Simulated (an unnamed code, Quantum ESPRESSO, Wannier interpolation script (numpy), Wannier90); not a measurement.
**Turning the moments of 2H MnSe2 monolayer**

The moments of 2H MnSe2 monolayer are set along different axes. Does the Hall vector follow them, and does its size change?

Method: PBE, plane waves, spinors with spin–orbit coupling; Wannier interpolation on the unnamed code's states.

Report form: the programs' logs are mostly left out.

## (1) The starting structure

The cell holds 3 atoms: 1 Mn and 2 Se. Cell: a = 3.300 Å, b = 3.300 Å, c = 16.350 Å, α = 90.0°, β = 90.0°, γ = 120.0°. own sheet built from covalent radii, 13 A of vacuum; start for a relaxation. Vacuum lies along c.

 

## (2) Coarse relaxation

The built sheet is only a guess, so atoms and in-plane cell are relaxed first, cheaply: no spin–orbit coupling and a coarse mesh. The height of the cell is held.

File input.yaml:

```yaml
crystal:
  lattice:
    - [3.29966, 0.0, 0.0]
    - [-1.64983, 2.857589, 0.0]
    - [0.0, 0.0, 16.35]
  atoms:
    - { symbol: Mn, position: [0.0, 0.0, 0.5], spin: 4.0 }
    - { symbol: Se, position: [0.33333333, 0.66666667, 0.60258482] }
    - { symbol: Se, position: [0.33333333, 0.66666667, 0.39741518] }
magnetization:
  spin_polarized: true
kpoints:
  mp_grid: { grid: [6, 6, 1] }
scf:
  occupations: { method: fermi_dirac, width: 0.05 }
  max_iter: 100
hamiltonian:
  xc: pbe
relax:
  adjacent_minimum: "off"
  f_tol: 0.05
  max_steps: 40
  cell: { fix: [c, alpha, beta] }
```

Run with:

```sh
$ dft run input.yaml --threads 4 --pin off --max-ram 10240MiB --backend cpu --events-out ev --progress --plain --runs-dir out
```

Elapsed: 8.7 s, on 4 threads of Arm Neoverse V2, shared host; peak memory 0.48 GiB; 32 s of CPU time.

Relaxation path:

```tsv
step	energy less that of the first step (eV)	largest force component (eV/Å)	pressure (GPa)	volume (Å³)
1	0.0000	1.0880	-1.32	154.17
2	-0.1919	0.1977	0.00	164.44
3	-0.2000	0.1089	-0.27	161.46
4	-0.2015	0.0372	-0.12	160.87
5	-0.2019	0.0060	0.02	160.11
6*	-0.2022	0.0059	0.02	160.11
```

Relaxation steps marked * repeat the geometry before them on a plane-wave basis chosen anew for their cell, so energy and pressure can jump there.

The run keeps the 12 symmetry operations that it works with, so distortions that break them were not tested.

```tsv
cell as run	before	after	change
a (Å)	3.300	3.363	+1.9 %
b (Å)	3.300	3.363	+1.9 %
```

The atoms that moved most (Å, along periodic axes as changes of fractional coordinates times the final cell, across vacuum about the mean position):

```tsv
atom	dx	dy	dz	length
Se2	0.000	0.000	-0.166	0.166
Se3	0.000	0.000	0.166	0.166
```

Final coordinates:

```cif
data_structure
_symmetry_space_group_name_H-M 'P 1'
_symmetry_Int_Tables_number 1
_cell_length_a 3.3627
_cell_length_b 3.3627
_cell_length_c 16.3500
_cell_angle_alpha 90.000
_cell_angle_beta 90.000
_cell_angle_gamma 120.000
_cell_volume 160.11
loop_
_atom_site_label
_atom_site_type_symbol
_atom_site_fract_x
_atom_site_fract_y
_atom_site_fract_z
_atom_site_occupancy
Mn1 Mn 0.00000 0.00000 0.50000 1
Se2 Se 0.33333 0.66667 0.59243 1
Se3 Se 0.33333 0.66667 0.40757 1
```

## (3) Relaxation

A finer mesh and a tighter force limit carry the relaxation on; a new start also renews the basis for the changed cell.

input.yaml, the sections that differ from step 2:

```yaml
crystal:
  lattice:
    - [3.3626923323, 0.0, 0.0]
    - [-1.6813461661, 2.9121769849, 0.0]
    - [0.0, 0.0, 16.35]
  atoms:
    - { symbol: Mn, position: [0.0, 0.0, 0.5], spin: 4.0 }
    - { symbol: Se, position: [0.3333333333, 0.6666666667, 0.5924275781] }
    - { symbol: Se, position: [0.3333333333, 0.6666666667, 0.4075724219] }
kpoints:
  mp_grid: { grid: [8, 8, 1] }
relax:
  adjacent_minimum: "off"
  f_tol: 0.01
  max_steps: 60
  cell: { fix: [c, alpha, beta] }
# magnetization, scf, hamiltonian: as in step 2
```

Run time: 7.2 s. Hardware: 4 threads; peak memory 0.49 GiB.

The steps of the relaxation:

```tsv
step	energy less that of the first step (eV)	largest force component (eV/Å)	pressure (GPa)	volume (Å³)
1	0.0000	0.0291	-0.05	160.11
2	-0.0006	0.0290	-0.04	158.98
3	-0.0006	0.0050	-0.01	159.14
4*	-0.0006	0.0050	-0.01	159.14
```

Relaxation steps marked * repeat the geometry before them on a plane-wave basis chosen anew for their cell, so energy and pressure can jump there.

Forces are held to the 12 operations that the run works with; a distortion that breaks them can't arise in this run.

```tsv
cell as run	before	after	change
a (Å)	3.363	3.352	-0.3 %
b (Å)	3.363	3.352	-0.3 %
```

The relaxed structure:

```xyz
3
Lattice="3.3525 0.0000 0.0000 -1.6762 2.9033 0.0000 0.0000 0.0000 16.3500" Properties=species:S:1:pos:R:3
Mn    0.0000    0.0000    8.1750
Se    0.0000    1.9355    9.6927
Se    0.0000    1.9355    6.6573
```

The relaxations use PAW potentials, the runs below norm-conserving ones.

## (4) Self-consistent run, the unnamed code

Anomalous and spin Hall currents need spin–orbit coupling here, so the states are spinors from the start. The run fixes the density and the energy scale for the windows of the Wannier step. With the coupling on, the direction of the moments lowers the symmetry and decides which components may be finite. A path through the zone is solved too, as a test for the model.

Starting order: parallel moments, majority spin along (0.00, 0.00, 1.00).

File input.yaml:

```yaml
crystal:
  lattice:
    - [3.3524532621, 0.0, 0.0]
    - [-1.676226631, 2.90330969, 0.0]
    - [0.0, 0.0, 16.35]
  atoms:
    - { symbol: Mn, position: [0.0, 0.0, 0.5], spin: 4.0, spin_axis: [0.0, 0.0, 1.0] }
    - { symbol: Se, position: [0.3333333333, 0.6666666667, 0.5928281944] }
    - { symbol: Se, position: [0.3333333333, 0.6666666667, 0.4071718056] }
kpoints:
  mp_grid: { grid: [7, 7, 1] }
  band_path:
    path:
      - [0.0, 0.0, 0.0]
      - [0.5, 0.0, 0.0]
      - [0.3333333333, 0.3333333333, 0.0]
      - [0.0, 0.0, 0.0]
    npoints: 15
scf:
  occupations: { method: fermi_dirac, width: 0.05 }
  n_extra_bands: 11
  max_iter: 120
hamiltonian:
  xc: pbe
  pseudopotentials: { kind: nc_fr }
magnetization:
  noncollinear: true
  spin_orbit: true
basis:
  ecutwfc: 1040.0
output:
  write_bands: true
  eigenvalues: true
checkpoint:
  write: ck
```

It took 95 s on 4 threads; peak memory 2.5 GiB; 6.3 min of CPU time.

Read from the output:

```
Fermi energy  : 1.155 eV
magnetization : 2.218 μB
```

The run ends ferromagnetic, in the typed pattern.

The cutoff lies under the one recommended for these potentials, to save time; total energies need not be converged at it.

## (5) Topological invariants

The run restarts from the converged density, follows the filled states over planes of the zone, and reads parities where the symmetry of the state allows it.

input.yaml, the sections that differ from step 4:

```yaml
kpoints:
  mp_grid: { grid: [7, 7, 1] }
checkpoint:
  read: ck
output:
  topological_invariants: true
# crystal, scf, hamiltonian, magnetization, basis: as in step 4
```

It took 1.7 min on 4 threads; peak memory 2.3 GiB; 6.6 min of CPU time.

Planes of the zone:

```tsv
normal	place	result
b3	centre	bands touch or are unresolved
```

The lowest 47 bands and the next ones touch, or come too close for this mesh to tell, so no index of the whole zone is read.

## (6) Overlaps and projections

Hall sums need up to millions of k-points, far too many to solve directly. Wannier functions carry the Hamiltonian from a coarse mesh to any point. States in the frozen window are kept exactly on the mesh, and the wide outer window gives the s and p orbitals states to project on.

Trial orbitals: Mn 4s, Mn 3d, Se 4s and Se 4p (28 spinor functions). The windows are counted from the Fermi energy of the run before: outer to 10.8 eV above it, frozen to 3.0 eV.

input.yaml, the sections that differ from step 5:

```yaml
checkpoint:
  read: ck
  post_process_only: true
output:
  wannier:
    kmesh: [5, 5, 1]
    projections:
      - { species: Mn, l: s, shell: 4 }
      - { species: Mn, l: d, shell: 3 }
      - { species: Se, l: s, shell: 4 }
      - { species: Se, l: p, shell: 4 }
    seedname: w
    disentanglement:
      window: [-13.89, 12.01]
      frozen_window: [-13.89, 4.16]
      conv_tol: 1.0e-07
      mix: 0.5
    minimise: true
    conv_tol: 1.0e-05
    max_iter: 1500
    write_tb: true
    ahc: { kmesh: [15, 15, 1], sigma_tolerance_s_per_cm: 10.0 }
# crystal, kpoints, scf, hamiltonian, magnetization, basis: as in step 5
```

Run time: 81 s. Hardware: 4 threads; peak memory 1.9 GiB; 5.2 min of CPU time.

Read from the output:

```
gauge-invariant spread      : 29.97 Å²
total spread                : 43.41 Å²
line searches of the spread : 48
subspace iterations         : 165
```

The run warns that some states missed the solver's threshold; the test on the path below shows whether that reached the model.

## (7) Interpolation on dense meshes

Now the model is summed over the zone. Several meshes show the convergence; the finer ones use the symmetry of the state to skip equivalent points.

A script picks the subspace from the projections, lowers the spread by a short descent, and takes spin and orbital operators from the orthonormalised projections. Pairs of states closer than 0.02 eV are damped in the spin and orbital sums (the key broadening serves the optics alone). Meshes are rounded to multiples of the Wannier mesh, and the results are averaged over the point group, which imposes its zeros and equalities. The tops of the windows are set anew from the energies on the Wannier mesh. The cell holds 16.4 Å along the normal, vacuum included. Logs give S/cm of that cell; tables and results give the sheet's conductance, and components with a current or field along the normal have no meaning. The axis is that of the majority spin, which the programs print as a positive magnetization.

File berry.in:

```
seed = w
model = projections
fermi_energy = 1.15504
temperature = 100
threads = 4
electrons = 19
moments = 0.000 -0.000 2.356  -0.000 -0.000 -0.095  -0.000 0.000 -0.095
meshes = 55 55 1  120 120 1  180 180 1
reduce_mesh = true
outer_window = -13.89 11.99
frozen_window = -13.89 4.16
subspace_iterations = 15
spread_steps = 150
start = atomic
broadening = 0.1
plane = -0.5 -0.5 -0.0  1 0 0  0 1 0
plane_points = 61
node_window = 0.2
node_mesh = 14
tight_binding_limit = true
bands_file = bands.tsv
path = 0 0 0  0.5 -0 0  0.33333333 0.33333333 0  0 0 0
check_window = 1.5
```

Run with:

```sh
$ python berry.py berry.in
```

Elapsed: 10 s, on 4 threads; peak memory 0.15 GiB.

The model follows the run's bands within 1.5 eV of the Fermi energy to 16 meV r.m.s. and 63 meV at worst, inside the 50 and 400 meV that were set as limits.

On the meshes from coarse to fine the Hall conductance at 100 K reads -0.078, -0.144 and -0.149 e²/h. The last step changes it by about 4 %.

On the meshes from coarse to fine the spin Hall component z:xy at 100 K reads 0.000, 0.003 and 0.003 (hbar/e) e²/h. The value is small.

T = 100 K, mesh [180, 180, 1]. The anomalous Hall conductivity, xy by shift of the Fermi energy, zero at the neutral filling:

```tsv
shift of the Fermi energy (eV)	anomalous Hall conductivity, xy (e²/h)
-1.50	-0.206
-1.35	0.558
-1.20	0.146
-1.05	0
-0.95	0.025
-0.80	0.029
-0.65	-0.1
-0.50	0.024
-0.35	0.004
-0.20	-0.053
-0.05	-0.114
0.00	-0.149
0.05	-0.167
0.20	-0.328
0.35	0.043
0.50	-0.275
0.65	-0.373
0.80	-0.484
0.95	-0.633
1.05	-0.778
1.20	-0.868
1.35	-1.45
1.50	0.634
```

T = 100 K, mesh [180, 180, 1]. Table of spin Hall conductivity, z:xy by shift of the Fermi energy, zero at the neutral filling:

```tsv
shift of the Fermi energy (eV)	spin Hall conductivity, z:xy ((hbar/e) e²/h)
-1.50	0.202
-1.35	0.365
-1.20	0.178
-1.05	0.014
-0.95	0.001
-0.80	-0.006
-0.65	0.048
-0.50	-0.004
-0.35	0.007
-0.20	0.007
-0.05	0.005
0.00	0.003
0.05	0.009
0.20	-0.198
0.35	-0.021
0.50	0.141
0.65	0.195
0.80	0.248
0.95	0.321
1.05	0.369
1.20	0.423
1.35	0.607
1.50	0.691
```

## (8) Self-consistent run, the unnamed code

The moments are set along another axis, and the chain is run anew.

Starting order: parallel moments, majority spin along (1.00, 0.00, 0.00).

input.yaml, the sections that differ from step 6:

```yaml
crystal:
  lattice:
    - [3.3524532621, 0.0, 0.0]
    - [-1.676226631, 2.90330969, 0.0]
    - [0.0, 0.0, 16.35]
  atoms:
    - { symbol: Mn, position: [0.0, 0.0, 0.5], spin: 4.0, spin_axis: [1.0, 0.0, 0.0] }
    - { symbol: Se, position: [0.3333333333, 0.6666666667, 0.5928281944] }
    - { symbol: Se, position: [0.3333333333, 0.6666666667, 0.4071718056] }
kpoints:
  mp_grid: { grid: [7, 7, 1] }
  band_path:
    path:
      - [0.0, 0.0, 0.0]
      - [0.5, 0.0, 0.0]
      - [0.3333333333, 0.3333333333, 0.0]
      - [0.0, 0.0, 0.0]
    npoints: 15
output:
  write_bands: true
  eigenvalues: true
checkpoint:
  write: ck
# scf, hamiltonian, magnetization, basis: as in step 6
```

Run with:

```sh
$ dft run input.yaml --threads 4 --pin off --max-ram 10240MiB --backend cpu --events-out ev --progress --plain --runs-dir out
```

Elapsed: 1.8 min, on 4 threads; peak memory 2.5 GiB; 7.1 min of CPU time.

Numbers from this step:

| Item | Value |
| --- | --- |
| Fermi energy | 1.157 eV |
| magnetization | 2.263 μB |

The run ends ferromagnetic, in the typed pattern.

## (9) Wannier functions

The Wannier step is made anew for this run.

Trial orbitals: Mn 4s, Mn 3d, Se 4s and Se 4p (28 spinor functions). The windows are counted from the Fermi energy of the run before: outer to 10.9 eV above it, frozen to 3.0 eV.

input.yaml, the sections that differ from step 8:

```yaml
kpoints:
  mp_grid: { grid: [7, 7, 1] }
checkpoint:
  read: ck
  post_process_only: true
output:
  wannier:
    kmesh: [5, 5, 1]
    projections:
      - { species: Mn, l: s, shell: 4 }
      - { species: Mn, l: d, shell: 3 }
      - { species: Se, l: s, shell: 4 }
      - { species: Se, l: p, shell: 4 }
    seedname: w
    disentanglement: { window: [-13.88, 12.01], frozen_window: [-13.88, 4.16] }
# crystal, scf, hamiltonian, magnetization, basis: as in step 8
```

It took 99 s on 4 threads; peak memory 2 GiB; 6.5 min of CPU time.

The run warns that some states missed the solver's threshold; the test on the path below shows whether that reached the model.

The run wrote the overlaps, projections and energies for the next step.

## (10) Interpolation on dense meshes

The script again builds its own model from the overlaps and sums it.

File berry.in:

```
seed = w
model = projections
fermi_energy = 1.15703
temperature = 100
threads = 4
electrons = 19
moments = 2.388 -0.000 -0.000  -0.092 0.000 0.000  -0.092 0.000 0.000
meshes = 55 55 1  120 120 1  180 180 1
reduce_mesh = true
outer_window = -13.88 11.99
frozen_window = -13.88 4.16
subspace_iterations = 15
spread_steps = 150
start = atomic
broadening = 0.1
plane = -0.5 -0.5 -0.0  1 0 0  0 1 0
plane_points = 61
node_window = 0.2
node_mesh = 14
tight_binding_limit = true
bands_file = bands.tsv
path = 0 0 0  0.5 -0 0  0.33333333 0.33333333 0  0 0 0
check_window = 1.5
```

Run with:

```sh
$ python berry.py berry.in
```

It took 12 s on 4 threads; peak memory 0.15 GiB.

The model follows the run's bands within 1.5 eV of the Fermi energy to 17 meV r.m.s. and 67 meV at worst, inside the 50 and 400 meV that were set as limits.

The magnetic point group allows no Hall current in the plane, so the Hall and Nernst sums vanish at every filling.

## (11) Trends

```tsv
run	Hall conductance, xy (e²/h)	miss along the path near the Fermi energy, r.m.s. (eV)	core-minutes
spin along (0.00, 0.00, 1.00)	-0.149	0.0159	12
spin along (1.00, 0.00, 0.00)	0	0.0175	15
```

## (12) Results

```
Hall conductance, xy, spin along (0.00, 0.00, 1.00) : -0.149 e²/h
Hall conductance, xy, spin along (1.00, 0.00, 0.00) : 0 e²/h
```

In words: The sheet's Hall conductance is -0.149 e²/h with the spin along the normal and 0 e²/h with it in the plane, where the symmetry of this direction forbids it at every filling. In doubt for spin along (0.00, 0.00, 1.00): the spin Hall value (on the coarsest mesh the averaging over the point group removed a part that isn't small against it). Some of the Wannier steps also ran the program's own minimisation, which adds to their cost and isn't used in the sums. The free energy is lowest for spin along (1.00, 0.00, 0.00), by 1.6 meV a cell; on these meshes that difference is a rough guide at best. Only the intrinsic part is computed; wherever there are carriers, scattering adds side-jump and skew parts of either sign. The typed magnetic state was kept; it was not shown to be the lowest, and a real sample may order otherwise.

[Logs and program files are shortened in this print: banners, set-up blocks, solver, clock and traceback lines can be left out without a mark of their own.]

[Logs are printed without paths, hosts, clocks, repeated set-up lines and the standing remarks that a program may print on its own settings, such as how far it seeks lower states.]

[Hosts, paths, dates, database ids (printed as entryN), source tags and the programs' standing remarks are cut or masked in the printed files.]

[Where a cell is said to come from a database of computed structures, the database is the Materials Project.]

[Lattice constants of own cells that a recipe calls measured were typed without a cited source.]

[This study's Quantum ESPRESSO runs used version 7.5.]
